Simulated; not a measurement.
Computed results, one entry a study.

**Structural relaxation of random alloy of the diamond Si-Ge line, x = 0.375 (64 atoms)**

The cell holds 64 atoms: 24 Ge and 40 Si. Cell: a = 11.155 Å, b = 11.155 Å, c = 11.154 Å, α = 90.0°, β = 90.0°, γ = 90.0°. It derives from Si (diamond Si-Ge) and Ge, repeated 2×2×2. diamond Si-Ge: 64 atoms, 24 of 64 Si sites given to Ge at random, cell and internal coordinates interpolated linearly between the end members (Vegard's rule), displaced by a Gaussian of 0.02 Å. Lattice constants are starting values near those of PBE; then relaxed.

| Item | Value |
| --- | --- |
| method | Kohn-Sham DFT, PBE, PAW (set soft_2), plane waves (and 3 further levels or steps) |
| program | unnamed code |
| settings of one run | cutoff 420 eV, 1×1×1 k-mesh, Fermi-Dirac occupations, smearing width 0.025 eV, threads 4, repeats 1×1×1, PAW set soft 2 |
| cost | 7 runs, 7.4 min in all on 4 threads of Arm Neoverse V2, shared host (the runs of this entry) |
| notes | One k-point samples the zone, so gaps and level spacings can miss the band edges. Between filled and empty levels lie 0.493 eV (at Γ alone); a semilocal functional tends to put such gaps too low. The host structure and its lattice constant were typed by rule, without a check against the phase diagram. Only the Γ point is sampled in the main run, in a cell whose shortest periodic width is 11 Å. |
| energy change in the relaxation | -14.82 meV/atom |
| r.m.s. displacement | 0.054 Å |
| largest displacement | 0.089 Å |
| free energy per atom | -2007.8700 eV/atom |
| density | 3.43 g/cm³ |
| pressure | 0.007936 GPa |
| r.m.s. force component | 0.00425 eV/Å |
| spacing of highest filled and lowest empty level | 0.4929 eV |
| wall time of the 7 DFT runs | 7.4 min |

Relaxation lowers the energy by 14.8 meV/atom and moves atoms by 0.054 Å r.m.s.; the r.m.s. force component goes from 0.38 to 0.0043 eV/Å. Displacements are taken in the final cell, so they leave out its strain. By the final cutoffs no bond was broken or made. The cell shrank by 0.0 % in volume.

[Hosts, paths, dates, database ids (printed as entryN), source tags and the programs' standing remarks are cut or masked in the printed files.]
